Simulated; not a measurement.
## Cr2C(OH)2 MXene bilayer (AA) in a perpendicular field

Wanted: the out-of-plane response of the Cr2C(OH)2 MXene bilayer (AA). A positive field points along +c.

Main program and level: unnamed code; plane-wave DFT, PBE-D3(BJ), built-in PAW.

In doubt: warnings of the run leave room for a lower electronic state, so energies may not be the lowest and differences between runs may mislead.

## Step 1: The starting structure

The cell holds 14 atoms: 4 H, 4 O, 4 Cr and 2 C. Its edges and angles: a = 2.836 Å, b = 2.836 Å, c = 60.238 Å, α = 90.0°, β = 90.0°, γ = 120.0°. Regions: layer 1: Cr2C(OH)2 MXene, 7 atoms (2 H, 2 O, 2 Cr and 1 C); layer 2: Cr2C(OH)2 MXene, 7 atoms (2 H, 2 O, 2 Cr and 1 C). Vacuum lies along c.

## Step 2: Relaxing the slab

The starting cell is a guess, so the in-plane lattice and the atoms are relaxed first, with the slab cut off from its images along the normal.

Input file input.yaml:

```yaml
crystal:
  lattice:
    - [2.835976, 0.0, 0.0]
    - [-1.417988, 2.4560272605, 0.0]
    - [0.0, 0.0, 60.2375776975]
  atoms:
    - { symbol: H, position: [0.3333333333, 0.6666666667, 0.3785012756] }
    - { symbol: O, position: [0.3333333333, 0.6666666667, 0.3947701901] }
    - { symbol: Cr, position: [0.6666666667, 0.3333333333, 0.4111286476], spin: 2.0 }
    - { symbol: C, position: [0.0, 0.0, 0.4297051013] }
    - { symbol: Cr, position: [0.3333333333, 0.6666666667, 0.4482815549], spin: 2.0 }
    - { symbol: O, position: [0.6666666667, 0.3333333333, 0.4646400124] }
    - { symbol: H, position: [0.6666666667, 0.3333333333, 0.4809089269] }
    - { symbol: H, position: [0.3333333333, 0.6666666667, 0.5190910731] }
    - { symbol: O, position: [0.3333333333, 0.6666666667, 0.5353599876] }
    - { symbol: Cr, position: [0.6666666667, 0.3333333333, 0.5517184451], spin: 2.0 }
    - { symbol: C, position: [0.0, 0.0, 0.5702948987] }
    - { symbol: Cr, position: [0.3333333333, 0.6666666667, 0.5888713524], spin: 2.0 }
    - { symbol: O, position: [0.6666666667, 0.3333333333, 0.6052298099] }
    - { symbol: H, position: [0.6666666667, 0.3333333333, 0.6214987244] }
  periodic: [true, true, false]
magnetization:
  spin_polarized: true
kpoints:
  mp_grid: { grid: [12, 12, 1] }
hamiltonian:
  xc: pbe
  dispersion: d3bj
scf:
  occupations: { method: fermi_dirac, width: 0.05 }
  convergence: { dr2_threshold: 1.0e-09 }
relax:
  f_tol: 0.004
  max_steps: 90
  cell: {}
output:
  write_potential: true
  write_density: true
  volumetric_format: npy
```

Launch:

```sh
$ dft run input.yaml --threads 4 --pin off --max-ram 12288MiB --backend cpu --events-out ev --progress --plain --runs-dir out
```

Numbers of over 12 decimals in the logs are rounded to 6 here.

Output:

```text
Warning: relax.cell: scf.convergence.dr2_threshold = 1e-9 eV is looser than the 2.30638615163e-10 eV advised for a relaxation that steers and ends on the stress (1e-10 eV for each atom of the cell: 14, times the square of relax.cell.stress_2d_tol = 0.05 N/m over 24.6 Å (the atoms' height at the walk's start and 5 Å past either face), 2.029e-2 GPa, over a crystal's default 0.05). What an SCF threshold leaves in a stress goes as its square root, and in the free energy as the threshold itself, and one threshold admits the most on a small cell: [figures from the program's tests cut] Set scf.convergence.dr2_threshold to 2.30638615163e-10 eV or tighter. [rest of the remark cut]
Engine: dft, aarch64-unknown-linux-gnu
Pseudopotentials: kind: paw
Pseudopotential: H, paw, valence charge 1, recommended cutoff 420 eV (normal), H.paw
Pseudopotential: O, paw, valence charge 6, recommended cutoff 420 eV (normal), O.paw
Pseudopotential: Cr, paw, valence charge 14, recommended cutoff 420 eV (normal), Cr.paw
Pseudopotential: C, paw, valence charge 4, recommended cutoff 420 eV (normal), C.paw
Functional definition: PBE
  parameter kappa = 0.804
  parameter beta = 0.066725
  exchange = pbe_x(kappa = kappa, mu = beta*pi^2/3)
  correlation = pbe_c(beta = beta)
Crystal: 14 atoms, lattice volume = 419.569 Å³
Basis set: ecut = 420 eV, 8253 PW (Γ), exchange–correlation on 40×40×810 points (8 copies of the dense FFT grid, shifted against one another)
Bands: 64, of which v1, the nominal top of the filled ones, is band 46 counted from 1 (45 counted from 0)
Symmetry: 12 space group operations
Space group: P-3m1 (ITA 164), of the structure as read, at distance tolerance 7.5e-5 Å
Magnetic group: BNS 164.85 (UNI 1315), of the structure as read, at distance tolerance 7.5e-5 Å
k-points: 19 of 144
Non-local potential: H, projectors of the file, l = 0: 2, l = 1: 1
Non-local potential: O, projectors of the file, l = 0: 2, l = 1: 2, l = 2: 1
Non-local potential: Cr, projectors of the file, l = 0: 3, l = 1: 2, l = 2: 3, l = 3: 1
Non-local potential: C, projectors of the file, l = 0: 2, l = 1: 2, l = 2: 1
PAW form: soft (Blöchl's): semilocal exchange-correlation on the pseudo side does not see the compensation charge
PAW one-centre angular grid: H, 110 points (default); XC on 64 Gauss nodes
PAW one-centre angular grid: O, 110 points (default); XC on 64 Gauss nodes
PAW one-centre angular grid: Cr, 590 points (default); XC on 64 Gauss nodes
PAW one-centre angular grid: C, 110 points (default); XC on 64 Gauss nodes
Initial density: superposition of atomic densities (neutral atoms: chi_scale 0, normalization atom)
Starting moments: Σ|m| = 8 μB on 4 of 14 sites
Initial wavefunctions: pseudopotential atomic-orbital guess
Functional: x = pbe(κ = 0.804, μ = 0.219515), c = pbe(β = 0.066725)
SCF iter   1: F=—  HF=-16370.778197 eV  |F-HF|=—  |Δ(HF+E_count)|=         —  Δρ=6.98e-2 (↑6.98e-2 ↓6.24e-2)  dr2=9.29e1  dr2_m=3.76e-1  M=6.265 μB ∫|m|=6.317 μB  β_m=0.30  ethr=3.10e-3  ⟨swp⟩=12.5  Hψ=16598  notcnv=0  defer=39
Mixer restart at iter 1: flushing history
preconditioner: auto → LDOS  [metal: Δε(μ)=0.018 eV  Ē_g=13.315 eV  σ=0.050 eV  W_gap=0.09  n_scr=40 (ndim 8)  ℏωp=14.0 eV  f_vac=0.718  D(μ)=11.50/eV (n_scr^D=42)]
spin=Collinear: LDOS preconditioning applied to the charge; magnetization (m = ρ↑ − ρ↓) channel mixes plain (no charge-response kernel on spin).
SCF iter   2: F=—  HF=-16355.411855 eV  |F-HF|=—  |Δ(HF+E_count)|=    1.54e1  Δρ=4.58e-2 (↑4.58e-2 ↓4.47e-2)  dr2=4.34e1  dr2_m=1.39e-1  M=6.335 μB ∫|m|=6.452 μB  β_m=0.56  ethr=3.10e-3  ⟨swp⟩=5.1  Hψ=7125  notcnv=0  defer=210
SCF iter   3: F=—  HF=-16345.728907 eV  |F-HF|=—  |Δ(HF+E_count)|=    9.68e0  Δρ=1.23e-2 (↑1.23e-2 ↓1.20e-2)  dr2=6.36e1  dr2_m=1.90e-2  M=6.002 μB ∫|m|=6.499 μB  β_m=0.71  ethr=3.10e-3  ⟨swp⟩=6.2  Hψ=6943  notcnv=0  defer=240
SCF iter   4: F=—  HF=-16345.706266 eV  |F-HF|=—  |Δ(HF+E_count)|=   2.26e-2  Δρ=8.23e-3 (↑8.23e-3 ↓7.67e-3)  dr2=4.22e1  dr2_m=1.07e-2  M=6.054 μB ∫|m|=6.581 μB  β_m=0.75  ethr=3.10e-3  ⟨swp⟩=5.3  Hψ=4963  notcnv=0  defer=187
SCF iter   5: F=—  HF=-16346.321038 eV  |F-HF|=—  |Δ(HF+E_count)|=   6.15e-1  Δρ=1.17e-2 (↑1.17e-2 ↓7.51e-3)  dr2=1.48e2  dr2_m=2.09e-2  M=5.959 μB ∫|m|=6.626 μB  β_m=0.64  ethr=3.10e-3  ⟨swp⟩=4.2  Hψ=4148  notcnv=0  defer=184  recentre
SCF iter   6: F=—  HF=-16346.045447 eV  |F-HF|=—  |Δ(HF+E_count)|=   2.76e-1  Δρ=9.23e-3 (↑9.23e-3 ↓6.95e-3)  dr2=9.65e1  dr2_m=9.10e-3  M=6.005 μB ∫|m|=6.614 μB  β_m=0.76  ethr=3.10e-3  ⟨swp⟩=2.3  Hψ=3015  notcnv=0  defer=183
SCF iter   7: F=—  HF=-16345.081759 eV  |F-HF|=—  |Δ(HF+E_count)|=         —  Δρ=5.48e-3 (↑3.11e-3 ↓5.48e-3)  dr2=2.66e0  dr2_m=6.43e-2  M=6.715 μB ∫|m|=7.276 μB  β_m=0.76  ethr=3.10e-3  ⟨swp⟩=5.3  Hψ=4434  notcnv=0  defer=202
SCF iter   8: F=—  HF=-16345.111289 eV  |F-HF|=—  |Δ(HF+E_count)|=   2.95e-2  Δρ=3.34e-3 (↑1.80e-3 ↓3.34e-3)  dr2=3.99e0  dr2_m=2.37e-2  M=6.968 μB ∫|m|=7.510 μB  β_m=0.73  ethr=2.90e-3  ⟨swp⟩=3.3  Hψ=3318  notcnv=0  defer=195
SCF iter   9: F=—  HF=-16345.101912 eV  |F-HF|=—  |Δ(HF+E_count)|=   9.38e-3  Δρ=1.31e-3 (↑1.31e-3 ↓1.16e-3)  dr2=3.23e0  dr2_m=1.21e-3  M=7.180 μB ∫|m|=7.643 μB  β_m=0.81  ethr=2.90e-3  ⟨swp⟩=4.6  Hψ=4421  notcnv=0  defer=210
SCF iter  10: F=—  HF=-16345.169272 eV  |F-HF|=—  |Δ(HF+E_count)|=   6.74e-2  Δρ=2.87e-3 (↑2.87e-3 ↓1.34e-3)  dr2=1.36e1  dr2_m=5.79e-3  M=7.092 μB ∫|m|=7.614 μB  β_m=0.85  ethr=2.90e-3  ⟨swp⟩=3.9  Hψ=3542  notcnv=0  defer=216  recentre
SCF iter  11: F=—  HF=-16345.106963 eV  |F-HF|=—  |Δ(HF+E_count)|=   6.23e-2  Δρ=1.33e-3 (↑1.33e-3 ↓7.83e-4)  dr2=3.21e0  dr2_m=7.86e-4  M=7.304 μB ∫|m|=7.765 μB  β_m=0.91  ethr=2.90e-3  ⟨swp⟩=3.8  Hψ=3205  notcnv=0  defer=207
SCF iter  12: F=—  HF=-16345.120913 eV  |F-HF|=—  |Δ(HF+E_count)|=   1.40e-2  Δρ=3.24e-3 (↑3.24e-3 ↓9.77e-4)  dr2=4.67e0  dr2_m=1.35e-2  M=7.255 μB ∫|m|=7.736 μB  β_m=0.67  ethr=2.90e-3  ⟨swp⟩=4.2  Hψ=3528  notcnv=0  defer=204
SCF iter  13: F=—  HF=-16345.105298 eV  |F-HF|=—  |Δ(HF+E_count)|=   1.56e-2  Δρ=1.26e-3 (↑1.26e-3 ↓7.14e-4)  dr2=2.93e0  dr2_m=6.70e-4  M=7.306 μB ∫|m|=7.779 μB  β_m=0.19  ethr=2.90e-3  ⟨swp⟩=1.6  Hψ=2720  notcnv=0  defer=205
SCF iter  14: F=—  HF=-16345.113318 eV  |F-HF|=—  |Δ(HF+E_count)|=   8.02e-3  Δρ=2.31e-3 (↑2.31e-3 ↓6.90e-4)  dr2=4.39e0  dr2_m=5.54e-3  M=7.314 μB ∫|m|=7.794 μB  β_m=0.32  ethr=2.90e-3  ⟨swp⟩=1.6  Hψ=2592  notcnv=0  defer=205
[...]
Mixer restart at iter 14: flushing history
SCF iter  15: F=-16347.906715 eV  HF=-16347.906715 eV  |F-HF|=1.57e-9  |Δ(HF+E_count)|=   2.11e-9  Δρ=1.74e-7 (↑1.74e-7 ↓9.60e-8)  dr2=1.12e-9  dr2_m=9.06e-12  M=6.427 μB ∫|m|=7.031 μB  β_m=1.00  ethr=1.00e-12  ⟨swp⟩=2.1  Hψ=3299  notcnv=0  κ⁻¹=1.0e0(r=1)
SCF iter  16: F=-16347.906715 eV  HF=-16347.906715 eV  |F-HF|=3.31e-10  |Δ(HF+E_count)|=  1.49e-10  Δρ=1.03e-7 (↑1.03e-7 ↓5.21e-8)  dr2=4.81e-10  dr2_m=6.69e-12  M=6.427 μB ∫|m|=7.031 μB  β_m=1.00  ethr=1.00e-12  ⟨swp⟩=2.0  Hψ=3134  notcnv=0  κ⁻¹=6.2e-2(r=2)
SCF iter  17: F=-16347.906715 eV  HF=-16347.906715 eV  |F-HF|=1.73e-9  |Δ(HF+E_count)|=  1.86e-10  Δρ=1.76e-7 (↑1.76e-7 ↓7.11e-8)  dr2=1.03e-9  dr2_m=1.24e-11  M=6.427 μB ∫|m|=7.031 μB  β_m=1.00  ethr=1.00e-12  ⟨swp⟩=1.6  Hψ=2541  notcnv=0  κ⁻¹=3.5e-3(r=3)
SCF iter  18: F=-16347.906715 eV  HF=-16347.906715 eV  |F-HF|=3.51e-10  |Δ(HF+E_count)|=  4.04e-10  Δρ=7.68e-8 (↑7.68e-8 ↓2.79e-8)  dr2=1.21e-10  dr2_m=2.71e-12  M=6.427 μB ∫|m|=7.031 μB  ethr=1.00e-12  ⟨swp⟩=7.8  Hψ=12553  notcnv=0
SCF 20 converged in 18 iterations: F = -16347.906715 eV  dr2 = 1.21e-10
relax step  20: F+E_penalty+E_count = -16347.90671494 eV  Δ(F+E_penalty+E_count) = -6.730e-3 eV  max|allowed force component| = 1.733e-3 eV/Å  Δτ_max = 0.0000 Å  P = +0.036 N/m  Ω = 475.341 Å³  fix = [c, alpha, beta]  reactions: c +0.000 N/m  stress off target by 3.57e-2 N/m on what of the cell is left free  SCF on the basis re-selected at this cell (its energy is not comparable with the rows above)  (18 SCF iters)
basis re-selected at this cell: Δ(F+E_penalty+E_count) = -6.730e-3 eV, ΔP = +0.033 N/m vs the last step (what re-selecting the basis moved, of the pressure what is left beyond the Pulay correction that the steps carried, after the strain that the cell walked since its last selection, with what the two solves' SCF thresholds leave and, on support functions, any second-order correction that the steps lacked; it is no m [...]
WARN: The output density's exchange-correlation potential varies sharply where the density is thin. Do not read a vacuum level from v_tot or v_xc, or from such a field of the output density. On a cell that repeats whose density bears no net charge and no dipole along the vacuum's axis use v_es (v_loc + v_h of the components); under efield.dipole_correction with no amplitude use v_es + v_field, which holds any externa [...]
WARN: an SCF from antiferromagnetic starting moments (0.00, 0.00, -2.00, 0.00, 2.00, 0.00, 0.00, 0.00, 0.00, -2.00, 0.00, 2.00, 0.00, 0.00 Bohr magnetons, atom by atom) was not made, by what the run has read of turns of its moments that order reads lower: the deck asks for what bars it, or types moments that do (magnetization.spin_polarized, in the input reference, names some of the keys), or the run goes by scf.lower_state_search: light, the default, which as a rule tries one only behind a close that has lost an order of both signs, or on which an open d or half-filled 4f shell of a PAW file has lost a moment that was set nearer to Hund's than to what is left; [rest of the remark cut]
SCF converged after 18 iterations
an eigenvalue changed by more than its tolerance at an iteration that met the thresholds in force, so the SCF went on 2 times, its first undamped step at iteration 14: the last check found none over its tolerance
Magnetization: 6.4267 μB (49.2134 up, 42.7866 down)
Absolute magnetization: 7.0308 μB (∫|ρ↑−ρ↓|, with the PAW one-centre terms)
Spin contamination: 0.0948 ħ² per cell (⟨S²⟩ above its minimum at these occupations)
Per-site moments (μB) at R_I (Å): [(0.00329314, 0.400555), (0.0057961, 0.400555), (1.409778, 0.823757), (-0.128556, 0.821821), (1.393592, 0.821821), (0.00875521, 0.401590), (0.00263545, 0.401590), (0.00263545, 0.401590), (0.00875521, 0.401590), (1.393592, 0.821821), (-0.128556, 0.821821), (1.409778, 0.823757), (0.0057961, 0.400555), (0.00329314, 0.400555)]
Free energy (F): -16347.906715 eV
Harris-Foulkes:  -16347.906715 eV  (|F-HF|=3.51e-10)
Internal energy: -16347.831337 eV  (E = F + TS)
E sigma→0 (E₀):  -16347.869026 eV
Entropy (-TS):   -0.075378 eV (-5.384 meV/atom)
Fermi energy:    -1.656833 eV
--- Per-component energies (eV) ---
  E_band       = -2211.133989
  E_kinetic    = 2310.830067
  E_local      = -1039417.527516  (includes V_loc(G=0)·N_el)
  E_nonlocal   = 574.605673
  E_hartree    = 518347.118751
  E_xc         = -984.840804
  E_vxc        = -1253.475961  (∫ρ·V_xc dr)
  E_paw        = -5616.686363  (= ΣΔE_a)
  E_vpaw       = -1119.813801  (= ΣTr[D̂ρ^β])
  E_aug_tail   = 0.006247  (compensation charges beyond the density's cutoff)
  E_ewald      = 508440.905076
  E_disp       = -2.242469  (pairwise vdW)
  E_smearing   = -0.075378  (= −TS)
  E_closure    = 0.000000  (closes the sum)
  Σ components = -16347.906715   (vs F -16347.906715, Δ=0.00e0)
--- Forces (eV/Å), atoms counted from 1 ---
  atom   1  H     -0.00000000    -0.00000000     0.00046634
  atom   2  O      0.00000000    -0.00000000    -0.00134969
  atom   3  Cr    -0.00000000     0.00000000     0.00173310
  atom   4  C     -0.00000000     0.00000000    -0.00114186
  atom   5  Cr     0.00000000    -0.00000000     0.00114551
  atom   6  O      0.00000000     0.00000000    -0.00023519
  atom   7  H     -0.00000000     0.00000000    -0.00063933
  atom   8  H     -0.00000000    -0.00000000     0.00063933
  atom   9  O     -0.00000000    -0.00000000     0.00023519
  atom  10  Cr     0.00000000     0.00000000    -0.00114551
  atom  11  C     -0.00000000    -0.00000000     0.00114186
  atom  12  Cr     0.00000000    -0.00000000    -0.00173310
  atom  13  O      0.00000000     0.00000000     0.00134969
  atom  14  H     -0.00000000     0.00000000    -0.00046634
  max |Σ_I F_I| component: 1.09e-16 eV/Å
--- 2D stress c σ (N/m, compression-positive) ---
        0.035725      -0.000000      -0.000000
       -0.000000       0.035725      -0.000000
       -0.000000      -0.000000       0.000000
  P = ½ c Tr σ = 0.0357 N/m
--- Band table (eV; the first three rows and the last of 38) ---
  k-point 0 ↑: bands = [... 42 lower, -3.7096, -3.7096, -3.1473, -3.1049, -1.6287, -1.6287, -1.6259, -1.6259, ... 14 higher]
  k-point 1 ↑: bands = [... 42 lower, -3.5234, -3.5101, -3.0545, -3.0292, -1.7114, -1.6902, -1.6450, -1.6113, ... 14 higher]
  k-point 2 ↑: bands = [... 42 lower, -3.2019, -3.1834, -2.8620, -2.8304, -1.9083, -1.7988, -1.6173, -1.5680, ... 14 higher]
  k-point 18 ↓: bands = [... 42 lower, -1.4128, -1.4128, -1.3548, -1.3548, -0.0312, -0.0312, 0.0278, 0.0278, ... 14 higher]
  the weakly bound empty levels are not read free of the cell's end (no_gap_told)
--- Relaxed structure (18 steps of the walk, 18 accepted, 2 SCFs on fresh bases) ---
  F+E_penalty+E_count = -16347.90671494 eV   max|allowed force component| = 1.733e-3 eV/Å   (the final SCF, on the basis selected at the relaxed cell)
  cell:  # Å, volume = 475.3411 Å³
    - [3.018587, 0, 0]
    - [-1.509293, 2.614173, 0]
    - [0, 0, 60.2375776975]
  atoms:
    - { symbol: H, position: [0.333333, 0.666667, 0.388603] }
    - { symbol: O, position: [0.333333, 0.666667, 0.404723] }
    - { symbol: Cr, position: [0.666667, 0.333333, 0.425293] }
    - { symbol: C, position: [1.851074729946875e-17, 0, 0.441480] }
    - { symbol: Cr, position: [0.333333, 0.666667, 0.457506] }
    - { symbol: O, position: [0.666667, 0.333333, 0.478348] }
    - { symbol: H, position: [0.666667, 0.333333, 0.494510] }
    - { symbol: H, position: [0.333333, 0.666667, 0.505490] }
    - { symbol: O, position: [0.333333, 0.666667, 0.521652] }
    - { symbol: Cr, position: [0.666667, 0.333333, 0.542494] }
    - { symbol: C, position: [-1.851074729946534e-17, 0, 0.558520] }
    - { symbol: Cr, position: [0.333333, 0.666667, 0.574707] }
    - { symbol: O, position: [0.666667, 0.333333, 0.595277] }
    - { symbol: H, position: [0.666667, 0.333333, 0.611397] }
```

It took 13 min on 4 threads of Arm Neoverse V1, shared host; peak memory 1.7 GiB.

The steps of the relaxation:

| step | energy less that of the first step (eV) | largest force component (eV/Å) | volume (Å³) |
| --- | --- | --- | --- |
| 1 | 0.0000 | 3.7090 | 419.57 |
| 2 | -1.6907 | 2.2867 | 435.96 |
| 3 | -2.4283 | 0.9912 | 455.51 |
| 4 | -2.4298 | 2.2790 | 465.03 |
| 5 | -2.5465 | 0.2765 | 466.96 |
| 6 | -2.5631 | 0.2074 | 467.01 |
| 7 | -2.5835 | 0.2184 | 467.41 |
| 8 | -2.6129 | 0.2235 | 467.80 |
| 9 | -2.6494 | 0.2662 | 468.34 |
| 10 | -2.6710 | 0.3096 | 469.37 |
| 11 | -2.6718 | 0.2850 | 470.20 |
| 12 | -2.6903 | 0.0487 | 469.96 |
| 13 | -2.6930 | 0.0176 | 469.72 |
| 14 | -2.6930 | 0.0101 | 469.82 |
| 15 | -2.6931 | 0.0010 | 469.80 |
| 16* | -2.8151 | 0.0078 | 469.80 |
| 17 | -2.8154 | 0.0465 | 476.12 |
| 18 | -2.8167 | 0.0055 | 475.35 |
| 19 | -2.8168 | 0.0018 | 475.34 |
| 20* | -2.8235 | 0.0017 | 475.34 |

Relaxation steps marked * repeat the geometry before them on a plane-wave basis chosen anew for their cell, so energy and pressure can jump there.

The run keeps the 12 symmetry operations that it works with, so distortions that break them were not tested.

| cell as run | before | after | change |
| --- | --- | --- | --- |
| a (Å) | 2.836 | 3.019 | +6.4 % |
| b (Å) | 2.836 | 3.019 | +6.4 % |

The atoms that moved most (Å, along periodic axes as changes of fractional coordinates times the final cell, across vacuum about the mean position):

| atom | dx | dy | dz | length |
| --- | --- | --- | --- | --- |
| Cr12 | 0.000 | 0.000 | -0.853 | 0.853 |
| Cr3 | 0.000 | 0.000 | 0.853 | 0.853 |
| O6 | 0.000 | 0.000 | 0.826 | 0.826 |
| O9 | 0.000 | 0.000 | -0.826 | 0.826 |
| H8 | 0.000 | 0.000 | -0.819 | 0.819 |
| H7 | 0.000 | 0.000 | 0.819 | 0.819 |
| C4 | 0.000 | 0.000 | 0.709 | 0.709 |
| C11 | 0.000 | 0.000 | -0.709 | 0.709 |

This step gave:

```
energy at zero smearing : -16347.8690 eV
total moment            : 6.427 μB
```

Site moment by atom:

| atom | site moment (μB) |
| --- | --- |
| H1 | 0.00 |
| O2 | 0.01 |
| Cr3 | 1.41 |
| C4 | -0.13 |
| Cr5 | 1.39 |
| O6 | 0.01 |
| H7 | 0.00 |
| H8 | 0.00 |
| O9 | 0.01 |
| Cr10 | 1.39 |
| C11 | -0.13 |
| Cr12 | 1.41 |
| O13 | 0.01 |
| H14 | 0.00 |

The lattice constant a goes from 2.836 to 3.019 Å.

(Part 1 of 4 ends here.)

[Logs are printed without paths, hosts, clocks, repeated set-up lines and the standing remarks that a program may print on its own settings, such as how far it seeks lower states.]

[Hosts, paths, dates, database ids (printed as entryN), source tags and the programs' standing remarks are cut or masked in the printed files.]

[Maps of the electrostatic potential energy from the program leave out the sawtooth potential of an applied field or a dipole correction, so their vacuum need not be flat; planar profiles and work functions include it.]
